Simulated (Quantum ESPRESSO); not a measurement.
# Collinear magnetic orders of YMn2 with Quantum ESPRESSO

Does YMn2 prefer parallel or opposed moments, or none?

Program: Quantum ESPRESSO 7.5. Level of theory: LDA; plane waves with GBRV 1.5 LDA potentials, no spin-orbit coupling. Results are calculated unless marked as measured.

## 1. The starting structure

Symmetry: Fd-3m, No. 227, cubic system. Conventional cell: a = 7.680 Å, b = 7.680 Å, c = 7.680 Å, α = 90.00°, β = 90.00°, γ = 90.00°. Nearest to Y lie 12 Mn at 3.18 Å and 4 Y at 3.33 Å. Nearest to Mn lie 6 Mn at 2.72 Å and 6 Y at 3.18 Å. Farther neighbours are not listed.

The cell comes from the Crystallography Open Database.

## 2. Run 1, typed as ferro ++++

The signs are those of the starting moments on the seeded atoms, the atoms that are given a moment.

pw.in reads:

```
&CONTROL
  calculation = 'scf'
  prefix = 'pwscf'
  outdir = './tmp'
  pseudo_dir = './pseudo'
  disk_io = 'nowf'
  tprnfor = .true.
  tstress = .true.
/
&SYSTEM
  ibrav = 0
  celldm(1) = 8
  nat = 6
  ntyp = 2
  ecutwfc = 40
  ecutrho = 280
  nbnd = 60
  occupations = 'smearing'
  smearing = 'fd'
  degauss = 0.00734986
  nspin = 2
  starting_magnetization(1) = 0
  starting_magnetization(2) = 0.2333
/
&ELECTRONS
  conv_thr = 1.2d-08
  electron_maxstep = 150
  mixing_beta = 0.3
/
ATOMIC_SPECIES
Y      88.9058 y_lda_v1.4.uspp.F.UPF
Mn     54.9380 mn_lda_v1.5.uspp.F.UPF
CELL_PARAMETERS alat
   0.0000000000000    0.9070685398204    0.9070685398204
   0.9070685398204    0.0000000000000    0.9070685398204
   0.9070685398204    0.9070685398204    0.0000000000000
ATOMIC_POSITIONS crystal
Y       0.0000000000    0.0000000000    0.0000000000
Y       0.2500000000    0.2500000000    0.2500000000
Mn      0.6250000000    0.6250000000    0.6250000000
Mn      0.1250000000    0.6250000000    0.6250000000
Mn      0.6250000000    0.6250000000    0.1250000000
Mn      0.6250000000    0.1250000000    0.6250000000
K_POINTS automatic
6 6 6 0 0 0
```

Run with:

```sh
$ OMP_NUM_THREADS=1 mpirun -n 2 pw.x -nk 2 -in pw.in > pw.out
```

What it wrote:

```text
Program PWSCF v.7.5 starts

     Message from routine setup:
     using ibrav=0 with symmetry is DISCOURAGED, use correct ibrav instead

     K-points division:     npool     =       2
     Subspace diagonalization in iterative solution of the eigenvalue problem:

     G-vector sticks info
     --------------------
     sticks:   dense  smooth     PW     G-vecs:    dense   smooth      PW
     Sum        2053    1159    349                60495    26229    4279

     Using Slab Decomposition

     bravais-lattice index     =            0
     lattice parameter (alat)  =       8.0000  a.u.
     unit-cell volume          =     764.2233 (a.u.)^3
     number of atoms/cell      =            6
     number of atomic types    =            2
     number of electrons       =        82.00
     number of Kohn-Sham states=           60
     kinetic-energy cutoff     =      40.0000  Ry
     charge density cutoff     =     280.0000  Ry
     scf convergence threshold =      1.2E-08
     mixing beta               =       0.3000
     number of iterations used =            8  plain     mixing
     Exchange-correlation=  SLA  PZ   NOGX NOGC
                           (   1   1   0   0   0   0   0)

     celldm(1)=   8.000000  celldm(2)=   0.000000  celldm(3)=   0.000000
     celldm(4)=   0.000000  celldm(5)=   0.000000  celldm(6)=   0.000000

     crystal axes: (cart. coord. in units of alat)
               a(1) = (   0.000000   0.907069   0.907069 )
               a(2) = (   0.907069   0.000000   0.907069 )
               a(3) = (   0.907069   0.907069   0.000000 )

     reciprocal axes: (cart. coord. in units 2 pi/alat)
               b(1) = ( -0.551226  0.551226  0.551226 )
               b(2) = (  0.551226 -0.551226  0.551226 )
               b(3) = (  0.551226  0.551226 -0.551226 )

     PseudoPot. # 1 for Y  read from file:
     y_lda_v1.4.uspp.F.UPF
     Pseudo is Ultrasoft + core correction, Zval = 11.0
     Generated by new atomic code, or converted to UPF format
     Using radial grid of  885 points,  6 beta functions with:
                l(1) =   0
                l(2) =   0
                l(3) =   1
                l(4) =   1
                l(5) =   2
                l(6) =   2
     Q(r) pseudized with  8 coefficients,  rinner =    1.200   1.200   1.200
                                                       1.200   1.200

     PseudoPot. # 2 for Mn read from file:
     mn_lda_v1.5.uspp.F.UPF
     Pseudo is Ultrasoft + core correction, Zval = 15.0
     Generated by new atomic code, or converted to UPF format
     Using radial grid of  859 points,  6 beta functions with:
                l(1) =   0
                l(2) =   0
                l(3) =   1
                l(4) =   1
                l(5) =   2
                l(6) =   2
     Q(r) pseudized with  8 coefficients,  rinner =    0.950   0.950   0.950
                                                       0.950   0.950

     atomic species   valence    mass     pseudopotential
     Y                11.00    88.90580     Y ( 1.00)
     Mn               15.00    54.93800     Mn( 1.00)

     Starting magnetic structure
     atomic species   magnetization
     Y               0.000
     Mn              0.233

     48 Sym. Ops., with inversion, found (24 have fractional translation)

   Cartesian axes

     site n.     atom                  positions (alat units)
         1        Y      tau(   1) = (   0.0000000   0.0000000   0.0000000  )
         2        Y      tau(   2) = (   0.4535343   0.4535343   0.4535343  )
         3        Mn     tau(   3) = (   1.1338357   1.1338357   1.1338357  )
         4        Mn     tau(   4) = (   1.1338357   0.6803014   0.6803014  )
         5        Mn     tau(   5) = (   0.6803014   0.6803014   1.1338357  )
         6        Mn     tau(   6) = (   0.6803014   1.1338357   0.6803014  )

     number of k points=    16  Fermi-Dirac smearing, width (Ry)=  0.0073
                       cart. coord. in units 2pi/alat
        k(    1) = (   0.0000000   0.0000000   0.0000000), wk =   0.0046296
        k(    2) = (   0.0918710   0.0918710  -0.0918710), wk =   0.0370370
        k(    3) = (   0.1837421   0.1837421  -0.1837421), wk =   0.0370370
        k(    4) = (  -0.2756131  -0.2756131   0.2756131), wk =   0.0185185
        k(    5) = (   0.1837421  -0.0000000   0.0000000), wk =   0.0277778
        [... 11 further k-points ...]

     Dense  grid:    60495 G-vectors     FFT dimensions: (  60,  60,  60)

     Smooth grid:    26229 G-vectors     FFT dimensions: (  48,  48,  48)

     Check: negative core charge=   -0.000044
     Generating pointlists ...
     new r_m :   0.3102 (alat units)  2.4819 (a.u.) for type    1
     new r_m :   0.2646 (alat units)  2.1166 (a.u.) for type    2

     Initial potential from superposition of free atoms

     starting charge      79.9922, renormalised to      82.0000
     Starting wfcs are   78 randomized atomic wfcs

     Self-consistent Calculation

     iteration #  1     ecut=    40.00 Ry     beta= 0.30
     Davidson diagonalization with overlap
     ethr =  1.00E-02,  avg # of iterations =  2.0

     total energy              =   -1027.32818187 Ry
     estimated scf accuracy    <       8.76471629 Ry

     total magnetization       =     6.34 Bohr mag/cell
     absolute magnetization    =     8.26 Bohr mag/cell

     iteration #  2     ecut=    40.00 Ry     beta= 0.30
     Davidson diagonalization with overlap
     ethr =  1.00E-02,  avg # of iterations =  2.3

     total energy              =   -1029.42656389 Ry
     estimated scf accuracy    <      12.85681087 Ry

     total magnetization       =     9.70 Bohr mag/cell
     absolute magnetization    =     9.88 Bohr mag/cell

     iteration #  3     ecut=    40.00 Ry     beta= 0.30
     Davidson diagonalization with overlap
     ethr =  1.00E-02,  avg # of iterations =  1.1

     total energy              =   -1029.97567593 Ry
     estimated scf accuracy    <       0.90719487 Ry

     total magnetization       =    10.71 Bohr mag/cell
     absolute magnetization    =    11.12 Bohr mag/cell

     [... further iterations left out ...]

     iteration # 22     ecut=    40.00 Ry     beta= 0.30
     Davidson diagonalization with overlap
     ethr =  2.47E-09,  avg # of iterations =  3.1

     total energy              =   -1030.20565223 Ry
     estimated scf accuracy    <       0.00000171 Ry

     total magnetization       =     6.66 Bohr mag/cell
     absolute magnetization    =     7.77 Bohr mag/cell

     iteration # 23     ecut=    40.00 Ry     beta= 0.30
     Davidson diagonalization with overlap
     ethr =  2.09E-09,  avg # of iterations =  1.6

     total energy              =   -1030.20565292 Ry
     estimated scf accuracy    <       0.00000010 Ry

     total magnetization       =     6.64 Bohr mag/cell
     absolute magnetization    =     7.76 Bohr mag/cell

     iteration # 24     ecut=    40.00 Ry     beta= 0.30
     Davidson diagonalization with overlap
     ethr =  1.25E-10,  avg # of iterations =  2.2

     total energy              =   -1030.20565321 Ry
     estimated scf accuracy    <       0.00000002 Ry

     total magnetization       =     6.65 Bohr mag/cell
     absolute magnetization    =     7.77 Bohr mag/cell

     iteration # 25     ecut=    40.00 Ry     beta= 0.30
     Davidson diagonalization with overlap
     ethr =  1.99E-11,  avg # of iterations =  2.1

     Magnetic moment per site  (integrated on atomic sphere of radius R)
     atom   1 (R=0.310)  charge=  9.1093  magn= -0.1781
     atom   2 (R=0.310)  charge=  9.1093  magn= -0.1781
     atom   3 (R=0.265)  charge= 13.6356  magn=  1.7545
     atom   4 (R=0.265)  charge= 13.6356  magn=  1.7545
     atom   5 (R=0.265)  charge= 13.6356  magn=  1.7545
     atom   6 (R=0.265)  charge= 13.6356  magn=  1.7545

     End of self-consistent calculation

     [... lines left out ...]
     the Fermi energy is    12.3606 ev

!    total energy              =   -1030.20565322 Ry
     estimated scf accuracy    <          2.0E-09 Ry
     smearing contrib. (-TS)   =      -0.03267335 Ry
     internal energy E=F+TS    =   -1030.17297986 Ry

     The total energy is F=E-TS. E is the sum of the following terms:
     one-electron contribution =    -535.40243008 Ry
     hartree contribution      =     298.34917458 Ry
     xc contribution           =    -158.91911329 Ry
     ewald contribution        =    -634.20061107 Ry

     total magnetization       =     6.65 Bohr mag/cell
     absolute magnetization    =     7.77 Bohr mag/cell

     convergence has been achieved in  25 iterations

     Forces acting on atoms (cartesian axes, Ry/au):

     atom    1 type  1   force =     0.00000000    0.00000000   -0.00000000
     atom    2 type  1   force =     0.00000000   -0.00000000   -0.00000000
     atom    3 type  2   force =    -0.00000000    0.00000000   -0.00000000
     atom    4 type  2   force =    -0.00000000   -0.00000000    0.00000000
     atom    5 type  2   force =    -0.00000000    0.00000000   -0.00000000
     atom    6 type  2   force =    -0.00000000    0.00000000    0.00000000

     Total force =     0.000000     Total SCF correction =     0.000000

     Computing stress (Cartesian axis) and pressure

          total   stress  (Ry/bohr**3)                   (kbar)     P=     -203.41
  -0.00138278   0.00000000   0.00000000         -203.41        0.00        0.00
   0.00000000  -0.00138278   0.00000000            0.00     -203.41        0.00
   0.00000000   0.00000000  -0.00138278            0.00        0.00     -203.41

=------------------------------------------------------------------------------=
   JOB DONE.
=------------------------------------------------------------------------------=
```

Elapsed: 3.7 min, on 2 MPI ranks of Arm Neoverse V1, shared host; peak memory 0.47 GiB; 7.3 min of CPU time.

Spin moment in the atom's sphere by atom:

| atom | spin moment in the atom's sphere (μB) |
| --- | --- |
| Y1 | -0.18 |
| Y2 | -0.18 |
| Mn3 | 1.75 |
| Mn4 | 1.75 |
| Mn5 | 1.75 |
| Mn6 | 1.75 |

Read from the output:

- smearing term TS: 0.4445 eV
- pressure: -20.34 GPa
- magnetization: 6.653 μB
- absolute magnetization: 7.771 μB
- final state: ferrimagnetic

Spin density in the ac plane of a cell with a along [110], b along [-110] and c along [001] of the cube at fractional y = 0.000, with atoms of Y and Mn within 0.2 Å of it.

Ten even steps from '_' (0.0 e/Å³) to '@' (2.6 e/Å³), each cell a mean:
```
______________________________________________________________
______________________________________________________________
______________________________________________________________
______________________________________________________________
______________________________________________________________
______________________________________________________________
______________________________________________________________
______________________________________________________________
______________________________________________________________
______________________________________________________________
______________________________________________________________
______________________________________________________________
______________________________________________________________
______________________________________________________________
______________________________________________________________
______________________________________________________________
______::::____________::::__________..::..__________..::..____
____..####::________::####..________==%%++..______..++@@==____
____::##@@--________--@@##::________==@@**..______..**@@==____
____..::--..________..==::__________..--::__________----..____
______________________________________________________________
```
Columns run along a (10.9 Å), rows up along c (7.7 Å), edges of the conventional cell, whose origin can differ from the input's. Atoms in or near the plane, at fractional coordinates: Y at (0.00, 0.50), Y at (0.50, 0.50), Y at (0.25, 0.75), Y at (0.75, 0.75), Mn at (0.12, 0.12), Mn at (0.62, 0.12), Mn at (0.38, 0.12), Mn at (0.88, 0.12).

Valence density in the ac plane of a cell with a along [110], b along [-110] and c along [001] of the cube at fractional y = 0.000, with atoms of Y and Mn within 0.2 Å of it. It is the smooth field of the valence electrons, not physical close to the nuclei.

Values in e/Å³, 11 rows by 16 columns, each cell a mean:
```
 0  0  0  0  0  0  0  0  0  0  0  0  0  0  0  0
 0  0  0  1  1  0  0  0  0  0  0  1  1  0  0  0
 0  0  0  2  2  1  0  0  0  0  0  2  2  1  0  0
 0  0  0  2  2  0  0  0  0  0  0  2  2  0  0  0
 2  0  0  0  0  0  0  2  2  0  0  0  0  0  0  2
 2  1  0  0  0  0  0  2  2  1  0  0  0  0  0  2
 1  0  0  0  0  0  0  1  1  0  0  0  0  0  0  1
 0  0  0  0  0  0  0  0  0  0  0  0  0  0  0  0
 0  2  3  0  0  2  3  0  0  2  3  0  0  2  3  0
 0 10 13  1  0 10 13  1  0 10 13  1  0 10 13  1
 0  2  3  0  0  2  3  0  0  2  3  0  0  2  3  0
```
Columns run along a (10.9 Å), rows up along c (7.7 Å), edges of the conventional cell, whose origin can differ from the input's. Atoms in or near the plane, at fractional coordinates: Y at (0.00, 0.50), Y at (0.50, 0.50), Y at (0.25, 0.75), Y at (0.75, 0.75), Mn at (0.12, 0.12), Mn at (0.62, 0.12), Mn at (0.38, 0.12), Mn at (0.88, 0.12).

[end of part 1 of 2]

[Logs and program files are shortened in this print: banners, set-up blocks, solver, clock and traceback lines can be left out without a mark of their own.]

[Logs are printed without paths, hosts, clocks, repeated set-up lines and the standing remarks that a program may print on its own settings, such as how far it seeks lower states.]

[Hosts, paths, dates, database ids (printed as entryN), source tags and the programs' standing remarks are cut or masked in the printed files.]

[Where a cell is said to come from a database of computed structures, the database is the Materials Project.]
